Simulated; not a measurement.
# Changing one interface of W/SiC/NbN, part 7 of 7

The clean W/SiC/NbN junction against two with a changed interface. The lower electrode is W bcc(001), the upper one NbN rock salt(001); the barrier is SiC zinc blende(001) (Si and Si faces). In the first transport cell, after relaxation, the nearest pair of electrode and barrier is W–Si at 2.66 Å, at a slant, at the lower face and N–Si at 3.25 Å, at a slant, at the upper one. Added layers are forced onto the same net, whatever their own spacing. All share a net of side 3.134 Å, which strains the lower electrode by -1.1 %, the upper one by +0.3 % and the barrier by +1.2 %, against typed lattice constants near PBE's. The first steps treat the bulk electrodes alone.

PBE DFT, plane waves, PAW files (the session's first sound run).

So far, transmission at the Fermi level (a spin, zone mean): step 5 (T(E) of the junction, inserted clean, atomic planes in the barrier 9) 0.00380; step 6 (conductance on a fine mesh, inserted clean, atomic planes in the barrier 9) 0.00751; step 8 (transmission over a wide range of energy, inserted 1 monolayer of Zn at the …) 0.00265; step 9 (conductance, inserted 1 monolayer of Zn at the left face, gap between the …) 0.00343; step 11 (the open system: T(E), inserted 1 monolayer of Pd at the left face, gap between .

## 12. Conductance, inserted 1 monolayer of Pd at the left face, gap between the electrodes 14.84 Å

Level of this step: PBE DFT, plane waves, PAW files; ballistic transmission by layer matching between semi-infinite leads.

The conductance of the changed junction, on the mesh and energies of the first conductance run.

input.yaml

```yaml
crystal:
  lattice:
    - [3.134, 0.0, 0.0]
    - [0.0, 3.134, 0.0]
    - [0.0, 0.0, 69.128657301]
  atoms:
    - { symbol: W, position: [0.0, 0.0, 0.1012604652] }
    - { symbol: W, position: [0.5, 0.5, 0.1245836058] }
    - { symbol: W, position: [0.0, 0.0, 0.1479067464] }
    - { symbol: W, position: [0.5, 0.5, 0.1712298869] }
    - { symbol: W, position: [0.0, 0.0, 0.1945530275] }
    - { symbol: W, position: [0.5, 0.5, 0.2178761681] }
    - { symbol: W, position: [0.0, 0.0, 0.2411993087] }
    - { symbol: W, position: [0.5, 0.5, 0.2645224492] }
    - { symbol: W, position: [0.0, 0.0, 0.2878455898] }
    - { symbol: W, position: [0.5, 0.5, 0.3111687304] }
    - { symbol: W, position: [0.0, 0.0, 0.332645969] }
    - { symbol: Pd, position: [0.5, 0.5, 0.3580111148] }
    - { symbol: Si, position: [0.0, 0.0, 0.3789248045] }
    - { symbol: C, position: [0.5, 0.0, 0.395869129] }
    - { symbol: Si, position: [0.5, 0.5, 0.4116787962] }
    - { symbol: C, position: [0.0, 0.5, 0.4272473676] }
    - { symbol: Si, position: [0.0, 0.0, 0.4430101562] }
    - { symbol: C, position: [0.5, 0.0, 0.4586290968] }
    - { symbol: Si, position: [0.5, 0.5, 0.4743869329] }
    - { symbol: C, position: [0.0, 0.5, 0.489894552] }
    - { symbol: Si, position: [0.0, 0.0, 0.5061039758] }
    - { symbol: "N", position: [0.5, 0.0, 0.5470970646] }
    - { symbol: Nb, position: [0.0, 0.5, 0.5475446574] }
    - { symbol: "N", position: [0.0, 0.5, 0.5789751605] }
    - { symbol: Nb, position: [0.5, 0.0, 0.5789751605] }
    - { symbol: "N", position: [0.5, 0.0, 0.6109515979] }
    - { symbol: Nb, position: [0.0, 0.5, 0.6109515979] }
    - { symbol: "N", position: [0.0, 0.5, 0.6429280353] }
    - { symbol: Nb, position: [0.5, 0.0, 0.6429280353] }
    - { symbol: "N", position: [0.5, 0.0, 0.6749044728] }
    - { symbol: Nb, position: [0.0, 0.5, 0.6749044728] }
    - { symbol: "N", position: [0.0, 0.5, 0.7068809102] }
    - { symbol: Nb, position: [0.5, 0.0, 0.7068809102] }
    - { symbol: "N", position: [0.5, 0.0, 0.7388573476] }
    - { symbol: Nb, position: [0.0, 0.5, 0.7388573476] }
    - { symbol: "N", position: [0.0, 0.5, 0.770833785] }
    - { symbol: Nb, position: [0.5, 0.0, 0.770833785] }
    - { symbol: "N", position: [0.5, 0.0, 0.8028102225] }
    - { symbol: Nb, position: [0.0, 0.5, 0.8028102225] }
    - { symbol: "N", position: [0.0, 0.5, 0.8347866599] }
    - { symbol: Nb, position: [0.5, 0.0, 0.8347866599] }
    - { symbol: "N", position: [0.5, 0.0, 0.8667630973] }
    - { symbol: Nb, position: [0.0, 0.5, 0.8667630973] }
    - { symbol: "N", position: [0.0, 0.5, 0.8987395348] }
    - { symbol: Nb, position: [0.5, 0.0, 0.8987395348] }
kpoints:
  mp_grid: { grid: [10, 10, 1] }
scf:
  occupations: { method: fermi_dirac, width: 0.1 }
  max_iter: 150
hamiltonian:
  xc: pbe
output:
  transmission:
    kmesh: [26, 26]
    e_range: [-0.26, 0.27]
    de: 0.0375
    leads: [[4, 5], [33, 35]]
```

Run with:

```bash
dft run input.yaml --threads 4 --pin off --max-ram 12288MiB --backend cpu --events-out ev --progress --plain --runs-dir out
```

Numbers of over 12 decimals in the logs are rounded to 6 here.

The program printed:

```text
[...]
Crystal: 45 atoms, lattice volume = 678.979 Å³
Basis set: ecut = 420 eV, 13407 PW (Γ)
Bands: 257, of which v1, the nominal top of the filled ones, is band 212 counted from 1 (211 counted from 0)
Symmetry: 4 space group operations
[...]
k-points: 36 of 100
[...]
channels       : 1.210059e0 a spin
[...]
slowest decay  : 0.0433 /Å at (0.1154, 0.4231)
[...]
filled         : 10.4 meV over the level at which it is neutral
    channels       : 1.872781e0 a spin
[...]
slowest decay  : 0.0060 /Å at (0.0769, 0.3077)
  junction   : crystal 0 to crystal 1, 14.95 to 49.27 Å
    transmission   : 7.853715e-3 a spin
[...]
resistance     : 1.7980e-1 Ω µm² beyond half of each lead's own
[key lines of the parts left out:]
SCF converged after 10 iterations
Free energy (F): -184642.600623 eV
Fermi energy:    14.732665 eV
```

Run time: 16 min. Hardware: 4 threads of Arm Neoverse V1, shared host; peak memory 6.4 GiB; 52 min of CPU time.

G = 5.5e12 S/m² (1/G = 0.181 Ω µm²), 0.97 times the clean junction, a change inside the error estimates. The largest error estimate is 108 %, from the leads' potential steps. In the worse lead the potential repeats within 62 meV, which the program flags as too much for a lead, so G carries that doubt.

## 13. The runs side by side

This step: Conductance with and without an inserted layer.

No new run: the results side by side.

Ladder, by row:

```tsv
level	run	G (S/m²)	resistance beyond half of each lead's own (Ω µm²)	core seconds
clean	converged	5.71e12	0.1743	2744
1 monolayer of Zn at the left face	converged	2.55e12	0.3915	3196
1 monolayer of Pd at the left face	converged	5.54e12	0.1798	3130
```

## 14. A check of the settings

This step: PBE DFT, plane waves, PAW files; ballistic transmission by layer matching between semi-infinite leads; changed: output.transmission.kmesh = [6, 6].

System of this step: W/SiC/NbN. The cell holds 44 atoms: 11 W, 5 Si, 4 C, 12 N and 12 Nb. Cell: a = 3.134 Å, b = 3.134 Å, c = 67.499 Å, α = 90.0°, β = 90.0°, γ = 90.0°. Regions: left electrode, 11 atoms (11 W); barrier, 9 atoms (5 Si and 4 C); right electrode, 24 atoms (12 N and 12 Nb). Vacuum lies along c.

This run repeats an earlier one, its twin (the spectrum run, 9 atomic planes between the electrodes, clean), with one setting changed (output.transmission.kmesh; files written aside). It is meant to test whether the mesh across the current is converged. Where the input is shown as a difference, that is against the step before, not the twin.

input.yaml

```yaml
crystal:
  lattice:
    - [3.134, 0.0, 0.0]
    - [0.0, 3.134, 0.0]
    - [0.0, 0.0, 67.4992196825]
  atoms:
    - { symbol: W, position: [0.0, 0.0, 0.1037049026] }
    - { symbol: W, position: [0.5, 0.5, 0.127591066] }
    - { symbol: W, position: [0.0, 0.0, 0.1514772294] }
    - { symbol: W, position: [0.5, 0.5, 0.1753633928] }
    - { symbol: W, position: [0.0, 0.0, 0.1992495562] }
    - { symbol: W, position: [0.5, 0.5, 0.2231357196] }
    - { symbol: W, position: [0.0, 0.0, 0.247021883] }
    - { symbol: W, position: [0.5, 0.5, 0.2709080464] }
    - { symbol: W, position: [0.0, 0.0, 0.2947942099] }
    - { symbol: W, position: [0.5, 0.5, 0.3186803733] }
    - { symbol: W, position: [0.0, 0.0, 0.3414210706] }
    - { symbol: Si, position: [0.5, 0.5, 0.3633222517] }
    - { symbol: C, position: [0.0, 0.5, 0.3808521561] }
    - { symbol: Si, position: [0.0, 0.0, 0.3970555674] }
    - { symbol: C, position: [0.5, 0.0, 0.4129405889] }
    - { symbol: Si, position: [0.5, 0.5, 0.4291506866] }
    - { symbol: C, position: [0.0, 0.5, 0.4451003976] }
    - { symbol: Si, position: [0.0, 0.0, 0.4613039881] }
    - { symbol: C, position: [0.5, 0.0, 0.4771432244] }
    - { symbol: Si, position: [0.5, 0.5, 0.493805332] }
    - { symbol: "N", position: [0.0, 0.5, 0.5360496057] }
    - { symbol: Nb, position: [0.5, 0.0, 0.5367009182] }
    - { symbol: "N", position: [0.5, 0.0, 0.5688115806] }
    - { symbol: Nb, position: [0.0, 0.5, 0.5688115806] }
    - { symbol: "N", position: [0.0, 0.5, 0.6015599323] }
    - { symbol: Nb, position: [0.5, 0.0, 0.6015599323] }
    - { symbol: "N", position: [0.5, 0.0, 0.634308284] }
    - { symbol: Nb, position: [0.0, 0.5, 0.634308284] }
    - { symbol: "N", position: [0.0, 0.5, 0.6670566356] }
    - { symbol: Nb, position: [0.5, 0.0, 0.6670566356] }
    - { symbol: "N", position: [0.5, 0.0, 0.6998049873] }
    - { symbol: Nb, position: [0.0, 0.5, 0.6998049873] }
    - { symbol: "N", position: [0.0, 0.5, 0.732553339] }
    - { symbol: Nb, position: [0.5, 0.0, 0.732553339] }
    - { symbol: "N", position: [0.5, 0.0, 0.7653016907] }
    - { symbol: Nb, position: [0.0, 0.5, 0.7653016907] }
    - { symbol: "N", position: [0.0, 0.5, 0.7980500424] }
    - { symbol: Nb, position: [0.5, 0.0, 0.7980500424] }
    - { symbol: "N", position: [0.5, 0.0, 0.8307983941] }
    - { symbol: Nb, position: [0.0, 0.5, 0.8307983941] }
    - { symbol: "N", position: [0.0, 0.5, 0.8635467458] }
    - { symbol: Nb, position: [0.5, 0.0, 0.8635467458] }
    - { symbol: "N", position: [0.5, 0.0, 0.8962950974] }
    - { symbol: Nb, position: [0.0, 0.5, 0.8962950974] }
kpoints:
  mp_grid: { grid: [10, 10, 1] }
scf:
  occupations: { method: fermi_dirac, width: 0.1 }
  max_iter: 150
hamiltonian:
  xc: pbe
output:
  transmission:
    kmesh: [6, 6]
    e_range: [-2, 3]
    de: 0.1
    leads: [[4, 5], [32, 34]]
  dos: { projected: true, e_range: [-6, 5], de: 0.05 }
  write_potential: true
  write_density: true
  volumetric_format: npy
```

The program printed:

```text
[...]
Crystal: 44 atoms, lattice volume = 662.974 Å³
Basis set: ecut = 420 eV, 13041 PW (Γ)
Bands: 247, of which v1, the nominal top of the filled ones, is band 203 counted from 1 (202 counted from 0)
Symmetry: 4 space group operations
[...]
k-points: 36 of 100
[...]
SCF iter   1: F=—  HF=-177669.915978 eV  |F-HF|=—  |Δ(HF+E_count)|=         —  Δρ=1.19e-2  dr2=1.60e2  ethr=1.77e-3  ⟨swp⟩=8.6  Hψ=43232  notcnv=0
[...]
SCF iter  10: F=-177669.382568 eV  HF=-177669.382568 eV  |F-HF|=6.26e-8  |Δ(HF+E_count)|=   3.63e-8  Δρ=1.25e-6  dr2=7.40e-8  ethr=2.46e-11  ⟨swp⟩=8.6  Hψ=24196  notcnv=0
SCF 1 converged in 10 iterations: F = -177669.382568 eV  dr2 = 7.40e-8
[...]
transmission: 114 of 1136 steps passed
transmission: 228 of 1136 steps passed
[...]
transmission: 1136 of 1136 steps passed
[...]
SCF converged after 10 iterations
Free energy (F): -177669.382568 eV
[...]
Internal energy: -177668.706518 eV  (E = F + TS)
E sigma→0 (E₀):  -177669.044543 eV
Entropy (-TS):   -0.676051 eV (-15.365 meV/atom)
Fermi energy:    14.639295 eV
[...]
--- Band table (eV; the first three rows and the last of 36) ---
  k-point 0: bands = [... 199 lower, 13.7391, 13.8240, 13.8661, 13.8667, 13.9642, 14.0064, 14.0332, 14.2579, ... 40 higher]
  k-point 1: bands = [... 199 lower, 13.6741, 13.6788, 13.7696, 13.8679, 14.0180, 14.0625, 14.1338, 14.2983, ... 40 higher]
  k-point 2: bands = [... 199 lower, 13.7915, 13.8154, 13.8451, 13.9113, 13.9202, 13.9835, 14.0162, 14.2511, ... 40 higher]
  k-point 35: bands = [... 199 lower, 14.4326, 14.7862, 14.8244, 15.0285, 15.1229, 15.3228, 15.5197, 15.5539, ... 40 higher]
--- Transmission ---
  basis      : 89 plane waves across, 71 finite elements along
  points     : 16, standing for a mesh of 6 x 6
[...]
channels       : 1.166667e0 a spin
[...]
slowest decay  : 0.0838 /Å at (0.1667, 0.3333)
[...]
channels       : 2.055556e0 a spin
[...]
slowest decay  : 0.0163 /Å at (0.5000, 0.3333)
  junction   : crystal 0 to crystal 1, 14.95 to 47.64 Å
    transmission   : 2.579477e-3 a spin
[...]
```

Elapsed: 10 min, on 4 threads; peak memory 7.7 GiB; 38 min of CPU time.

Residual by cycle:

cycle, log10 residual and a bar from the least value:
```
        1        2.2 ##############################
        2        1.3 ###########################
        3       -0.3 ######################
        4       -2.1 ################
        5       -3.1 #############
        6       -4.1 ##########
        7       -5.2 ######
        8       -5.8 ####
        9       -6.9 #
       10       -7.1
```

The run finished with changed settings (output.transmission.kmesh = [6, 6]); it serves as a test.

The transmission at the Fermi level, both spins, is 0.00516 against 0.00760 in the twin: a change of -32 %.

The two runs compared:

```tsv
quantity	this run	sound run	difference
transmission at the Fermi level (a spin, zone mean)	0.0025795	0.0037987	-0.00122
channels of the lower lead	1.1667	1.375	-0.208
channels of the upper lead	2.0556	1.9861	0.0694
```

One result that differs is the transmission at the Fermi level (a spin, zone mean), 0.00258 against 0.00380.

## 15. What came out

```json
{
 "conductance, clean": "5.7e12 S/m²",
 "conductance, 1 monolayer of Zn at the left face": "2.5e12 S/m²",
 "conductance, 1 monolayer of Pd at the left face": "5.5e12 S/m²"
}
```

With 1 monolayer of Zn at the left face the conductance is 0.45 times that of the clean junction. With 1 monolayer of Pd at the left face the conductance is 0.97 times that of the clean junction, a change inside the error estimates. The program's largest error estimate on these conductances is 108 %, from the leads' potential steps, in the run that gave 5.5e12 S/m², so that value may be off by a large factor, and what is derived from it shares the doubt. In 3 of these 3 runs a lead's potential steps by more than 25 meV, which the program flags as too much. No spin-orbit coupling, phonons, disorder or image charges enter; the interfaces are ordered, one cell wide and lattice-matched by strain. Semilocal gaps are too small, which can bring a band edge of the barrier nearer to the Fermi level than it is.

[Logs are printed without paths, hosts, clocks, repeated set-up lines and the standing remarks that a program may print on its own settings, such as how far it seeks lower states.]

[Hosts, paths, dates, database ids (printed as entryN), source tags and the programs' standing remarks are cut or masked in the printed files.]
